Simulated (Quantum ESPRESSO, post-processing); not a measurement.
# 1T-SnS2, 3 layers, AA stacking, stepped through the field along the normal, part 4 of 4

What law, if any, do the results for 1T-SnS2, 3 layers, AA stacking follow against the field along the normal?

Quantum ESPRESSO 7.5; plane-wave DFT, PBE, GBRV ultrasoft pseudopotentials.

So far. Step 2 (Variable-cell relaxation of the reference):  The last row is no step: it is a fresh SCF in the final cell with a new plane-wave basis, +32 meV from the row before, a sign that the cell is biased by the basis (Pulay stress). Step 5 (Band structure, 0 V/Å): Along this path the valence top lies between Γ and M and the conduction bottom at M.

**7. Self-consistent run, 0.4 V/Å**

File m9.scf.in:

```
&control
  prefix = 'm9.scf'
  outdir = './out'
  pseudo_dir = './pseudo'
  calculation = 'scf'
  tprnfor = .true.
  tefield = .true.
  dipfield = .true.
/
&system
  ibrav = 0
  nat = 9
  ntyp = 2
  ecutwfc = 40
  ecutrho = 200
  occupations = 'smearing'
  smearing = 'fd'
  degauss = 0.002
  edir = 3
  emaxpos = 0.97
  eopreg = 0.04
  eamp = 0.00777876
  nbnd = 45
/
&electrons
  conv_thr = 1e-09
  mixing_beta = 0.4
  electron_maxstep = 120
  mixing_mode = 'plain'
  startingpot = 'file'
/
ATOMIC_SPECIES
  S   32.0600  s_pbe_v1.4.uspp.F.UPF
  Sn  118.7100  sn_pbe_v1.4.uspp.F.UPF
CELL_PARAMETERS angstrom
  3.64889816400000 0.00000000000000 0.00000000000000
  -1.82444908200000 3.16003850600000 0.00000000000000
  0.00000000000000 0.00000000000000 28.84550052800000
ATOMIC_POSITIONS crystal
  S   0.666666666700 0.333333333300 0.244507937000
  Sn  0.000000000000 0.000000000000 0.296142399000
  S   0.333333333300 0.666666666700 0.347692025700
  S   0.666666666700 0.333333333300 0.448455133300
  Sn  0.000000000000 0.000000000000 0.500000000000
  S   0.333333333300 0.666666666700 0.551544866700
  S   0.666666666700 0.333333333300 0.652307974300
  Sn  0.000000000000 0.000000000000 0.703857601000
  S   0.333333333300 0.666666666700 0.755492063000
K_POINTS automatic
  12 12 1 0 0 0
```

Started as:

```
$ cp -r out/m0.scf.save out/m9.scf.save
$ OMP_NUM_THREADS=1 mpirun -n 4 pw.x -nk 4 -in m9.scf.in > m9.scf.out
```

Log:

```text
[banner, memory and clock lines left out]
Program PWSCF v.7.5 starts
[...]
number of electrons       =        78.00
     number of Kohn-Sham states=           45
     kinetic-energy cutoff     =      40.0000  Ry
     charge density cutoff     =     200.0000  Ry
[...]
number of k points=    74  Fermi-Dirac smearing, width (Ry)=  0.0020
[...]
Dense  grid:   107237 G-vectors     FFT dimensions: (  32,  32, 250)
[...]
The initial density is read from file :
[...]
negative rho (up, down):  4.424E-05 0.000E+00
[...]
Starting wfcs are   51 randomized atomic wfcs
[...]
negative rho (up, down):  2.584E-05 0.000E+00
[...]
estimated scf accuracy    <      34.81375076 Ry
[...]
negative rho (up, down):  6.081E-06 0.000E+00
[...]
estimated scf accuracy    <   14742.13637726 Ry
[...]
negative rho (up, down):  2.144E-06 0.000E+00
[...]
estimated scf accuracy    <    1214.68830728 Ry
[...]
negative rho (up, down):  2.004E-06 0.000E+00
[...]
estimated scf accuracy    <      80.44056911 Ry
[...]
negative rho (up, down):  2.021E-06 0.000E+00
[...]
estimated scf accuracy    <      11.57192660 Ry
[...]
negative rho (up, down):  2.515E-06 0.000E+00
[...]
estimated scf accuracy    <       0.23642794 Ry
[...]
negative rho (up, down):  3.157E-06 0.000E+00
[...]
estimated scf accuracy    <       0.05688035 Ry
[...]
negative rho (up, down):  4.855E-06 0.000E+00
[...]
estimated scf accuracy    <       0.03982140 Ry
[...]
negative rho (up, down):  8.070E-06 0.000E+00
[...]
estimated scf accuracy    <       0.03063583 Ry
[...]
negative rho (up, down):  1.889E-05 0.000E+00
[...]
estimated scf accuracy    <       0.03110146 Ry
[...]
negative rho (up, down):  3.354E-05 0.000E+00
[...]
estimated scf accuracy    <       0.04371918 Ry
[...]
negative rho (up, down):  2.336E-05 0.000E+00
[...]
estimated scf accuracy    <       0.04700902 Ry
[...]
negative rho (up, down):  2.434E-05 0.000E+00
[...]
estimated scf accuracy    <       0.03181192 Ry
[...]
negative rho (up, down):  2.655E-05 0.000E+00
[...]
estimated scf accuracy    <       0.02373801 Ry
[...]
negative rho (up, down):  2.997E-03 0.000E+00
[...]
estimated scf accuracy    <       0.02689805 Ry
[...]
negative rho (up, down):  1.255E-03 0.000E+00
[...]
estimated scf accuracy    <       0.00362874 Ry
[...]
negative rho (up, down):  1.436E-04 0.000E+00
[...]
estimated scf accuracy    <       0.00028755 Ry
[...]
negative rho (up, down):  3.075E-05 0.000E+00
[...]
estimated scf accuracy    <       0.00014882 Ry
[...]
negative rho (up, down):  3.550E-05 0.000E+00
[...]
estimated scf accuracy    <       0.00000837 Ry
[...]
negative rho (up, down):  3.085E-05 0.000E+00
[...]
estimated scf accuracy    <       0.00000861 Ry
[...]
negative rho (up, down):  3.793E-05 0.000E+00
[...]
estimated scf accuracy    <       0.00000068 Ry
[...]
negative rho (up, down):  4.121E-05 0.000E+00
[...]
estimated scf accuracy    <       0.00000021 Ry
[...]
negative rho (up, down):  4.289E-05 0.000E+00
[...]
estimated scf accuracy    <       0.00000002 Ry
[...]
negative rho (up, down):  4.324E-05 0.000E+00
[...]
estimated scf accuracy    <       0.00000001 Ry
[...]
negative rho (up, down):  4.360E-05 0.000E+00
[...]
Computed dipole along edir(3) :
        Dipole                0.7106 Ry au,          1.8062 Debye
        Dipole field          0.0040 Ry au,
        E field amplitude [Ha a.u.]:  7.7788E-03
        Potential amp.        0.3977 Ry
        Total length         52.3297 bohr
[...]
the Fermi energy is     2.1700 ev
!    total energy              =    -622.54819938 Ry
     estimated scf accuracy    <          6.6E-10 Ry
     smearing contrib. (-TS)   =      -0.00000000 Ry
     internal energy E=F+TS    =    -622.54819938 Ry
[...]
one-electron contribution =   -3071.06094765 Ry
     hartree contribution      =    1566.22645571 Ry
     xc contribution           =    -179.92646335 Ry
     ewald contribution        =    1062.22098425 Ry
     electric field correction =      -0.00822835 Ry
     convergence has been achieved in  25 iterations
     negative rho (up, down):  4.360E-05 0.000E+00
[...]
Total force =     0.012036     Total SCF correction =     0.000128
[...]
```

Wall time 12 min (4 MPI ranks of Arm Neoverse V1, shared host); peak memory 1.2 GiB.

Read from the output:

```
free energy                          : -8470.1998 eV
Fermi energy                         : 2.17 eV
dipole along the normal              : 0.3760 e·Å
valence top, on the run's zero       : 1.716 eV
conduction bottom, on the run's zero : 2.591 eV
gap by band count                    : 0.8742 eV
```

**8. SCF with pw.x, -0.4 V/Å**

m10.scf.in, as its differences from the input of step 7:

```diff
@@ -1,3 +1,3 @@
 &control
-  prefix = 'm9.scf'
+  prefix = 'm10.scf'
   outdir = './out'
@@ -21,3 +21,3 @@
   eopreg = 0.04
-  eamp = 0.00777876
+  eamp = -0.00777876
   nbnd = 45
```

Started as:

```
$ cp -r out/m0.scf.save out/m10.scf.save
$ OMP_NUM_THREADS=1 mpirun -n 4 pw.x -nk 4 -in m10.scf.in > m10.scf.out
```

Log:

```text
[banner, memory and clock lines left out]
Program PWSCF v.7.5 starts
[...]
number of electrons       =        78.00
     number of Kohn-Sham states=           45
     kinetic-energy cutoff     =      40.0000  Ry
     charge density cutoff     =     200.0000  Ry
[...]
number of k points=    74  Fermi-Dirac smearing, width (Ry)=  0.0020
[...]
Dense  grid:   107237 G-vectors     FFT dimensions: (  32,  32, 250)
[...]
The initial density is read from file :
[...]
negative rho (up, down):  4.424E-05 0.000E+00
[...]
Starting wfcs are   51 randomized atomic wfcs
[...]
negative rho (up, down):  3.052E-05 0.000E+00
[...]
estimated scf accuracy    <      34.79663751 Ry
[...]
negative rho (up, down):  5.241E-06 0.000E+00
[...]
estimated scf accuracy    <   15004.41637026 Ry
[...]
negative rho (up, down):  2.034E-06 0.000E+00
[...]
estimated scf accuracy    <    1346.65748787 Ry
[...]
negative rho (up, down):  1.767E-06 0.000E+00
[...]
estimated scf accuracy    <      87.84519870 Ry
[...]
negative rho (up, down):  1.627E-06 0.000E+00
[...]
estimated scf accuracy    <      12.59634502 Ry
[...]
negative rho (up, down):  1.876E-06 0.000E+00
[...]
estimated scf accuracy    <       0.16340354 Ry
[...]
negative rho (up, down):  2.435E-06 0.000E+00
[...]
estimated scf accuracy    <       0.05714216 Ry
[...]
negative rho (up, down):  4.010E-06 0.000E+00
[...]
estimated scf accuracy    <       0.03951444 Ry
[...]
negative rho (up, down):  6.328E-06 0.000E+00
[...]
estimated scf accuracy    <       0.02867148 Ry
[...]
negative rho (up, down):  1.470E-05 0.000E+00
[...]
estimated scf accuracy    <       0.02780019 Ry
[...]
negative rho (up, down):  2.336E-05 0.000E+00
[...]
estimated scf accuracy    <       0.04037432 Ry
[...]
negative rho (up, down):  1.975E-05 0.000E+00
[...]
estimated scf accuracy    <       0.04480094 Ry
[...]
negative rho (up, down):  2.002E-05 0.000E+00
[...]
estimated scf accuracy    <       0.02899449 Ry
[...]
negative rho (up, down):  1.977E-05 0.000E+00
[...]
estimated scf accuracy    <       0.02206985 Ry
[...]
negative rho (up, down):  1.637E-03 0.000E+00
[...]
estimated scf accuracy    <       0.01385408 Ry
[...]
negative rho (up, down):  3.474E-04 0.000E+00
[...]
estimated scf accuracy    <       0.00172375 Ry
[...]
negative rho (up, down):  4.183E-05 0.000E+00
[...]
estimated scf accuracy    <       0.00010460 Ry
[...]
negative rho (up, down):  2.537E-05 0.000E+00
[...]
estimated scf accuracy    <       0.00002012 Ry
[...]
negative rho (up, down):  3.202E-05 0.000E+00
[...]
estimated scf accuracy    <       0.00000181 Ry
[...]
negative rho (up, down):  4.845E-05 0.000E+00
[...]
estimated scf accuracy    <       0.00000029 Ry
[...]
negative rho (up, down):  4.278E-05 0.000E+00
[...]
estimated scf accuracy    <       0.00000004 Ry
[...]
negative rho (up, down):  4.434E-05 0.000E+00
[...]
estimated scf accuracy    <          8.6E-09 Ry
[...]
negative rho (up, down):  4.365E-05 0.000E+00
[...]
Computed dipole along edir(3) :
        Dipole               -0.7104 Ry au,         -1.8057 Debye
        Dipole field         -0.0040 Ry au,
        E field amplitude [Ha a.u.]: -7.7788E-03
        Potential amp.       -0.3978 Ry
        Total length         52.3297 bohr
[...]
the Fermi energy is     2.0570 ev
!    total energy              =    -622.54819936 Ry
     estimated scf accuracy    <          8.6E-10 Ry
     smearing contrib. (-TS)   =      -0.00000000 Ry
     internal energy E=F+TS    =    -622.54819936 Ry
[...]
one-electron contribution =   -3071.06008615 Ry
     hartree contribution      =    1566.22558844 Ry
     xc contribution           =    -179.92645904 Ry
     ewald contribution        =    1062.22098425 Ry
     electric field correction =      -0.00822686 Ry
     convergence has been achieved in  23 iterations
     negative rho (up, down):  4.365E-05 0.000E+00
[...]
Total force =     0.011953     Total SCF correction =     0.000118
[...]
```

Wall time 12 min (4 MPI ranks); peak memory 1.2 GiB.

This step gave:

```
Fermi energy                         : 2.057 eV
dipole along the normal              : -0.3759 e·Å
valence top, on the run's zero       : 1.604 eV
conduction bottom, on the run's zero : 2.478 eV
```

**9. The series side by side**

The series in one table, energies over the lowest:

```
the field along the normal  dipole (e Å)  gap along the path (eV)  upper vacuum line at the top atoms, over the zero (eV)  lower vacuum line at the bottom atoms, over the zero (eV)  energy (eV)
                  -0.4 V/Å       -0.3759                   0.8688                                                   6.393                                                      6.389       0.0000
                  -0.3 V/Å       -0.2818                    1.043                                                   6.475                                                      6.476       0.0329
                  -0.2 V/Å       -0.1878                    1.216                                                    6.56                                                      6.561       0.0564
                  -0.1 V/Å      -0.09383                    1.378                                                    6.64                                                      6.642       0.0704
                 -0.05 V/Å      -0.04689                    1.449                                                   6.674                                                      6.675       0.0740
                     0 V/Å    -2.082e-05                    1.488                                                   6.691                                                      6.691       0.0751
                  0.05 V/Å       0.04689                    1.449                                                   6.675                                                      6.674       0.0740
                   0.1 V/Å       0.09379                    1.378                                                   6.642                                                       6.64       0.0704
                   0.2 V/Å        0.1878                    1.216                                                   6.561                                                       6.56       0.0564
                   0.3 V/Å        0.2818                    1.043                                                   6.475                                                      6.476       0.0329
                   0.4 V/Å         0.376                   0.8695                                                   6.388                                                      6.393       0.0000
```

**10. A check by hand**

4πα/A = 180.95 × 0.9380 e Å²/V / 11.531 Å² = 14.72 Å.

In linear response the energy changes by −(p₀ + p)E/2: at 0.2 V/Å, −(-0.0000 + 0.1878) × 0.2/2 = -0.0188 eV; the runs give -0.0188 eV.

**11. Outcome**

| Property | Result |
| --- | --- |
| 4πα/A from the weak fields | 14.72 Å |
| gap along the path, at -0.4 V/Å and at 0.4 V/Å | 0.87, 0.87 eV |
| upper vacuum line at the top atoms, over the zero, at -0.4 V/Å and at 0.4 V/Å | 6.39, 6.39 eV |
| lower vacuum line at the bottom atoms, over the zero, at -0.4 V/Å and at 0.4 V/Å | 6.39, 6.39 eV |

What this shows: The series holds 11 members; 4πα/A from the weak fields: 14.72 Å (PBE, GBRV ultrasoft). The strongest fields leave the weak-field line by 0.2 % of the induced dipole. From -0.4 V/Å to 0.4 V/Å the gap along the path goes from 0.87 to 0.87 eV by way of 1.49 at 0 V/Å. From -0.4 V/Å to 0.4 V/Å the upper vacuum line at the top atoms, over the zero goes from 6.39 to 6.39 eV by way of 6.69 at 0 V/Å. From -0.4 V/Å to 0.4 V/Å the lower vacuum line at the bottom atoms, over the zero goes from 6.39 to 6.39 eV by way of 6.69 at 0 V/Å. Ions are held; semilocal gaps are too small; in strong fields empty levels can belong to the vacuum; one stacking.

[Logs are printed without paths, hosts, clocks, repeated set-up lines and the standing remarks that a program may print on its own settings, such as how far it seeks lower states.]

[Hosts, paths, dates, database ids (printed as entryN), source tags and the programs' standing remarks are cut or masked in the printed files.]

[Maps of the electrostatic potential energy from the unnamed code leave out the sawtooth potential of an applied field or a dipole correction, so their vacuum need not be flat; planar profiles and work functions include it.]
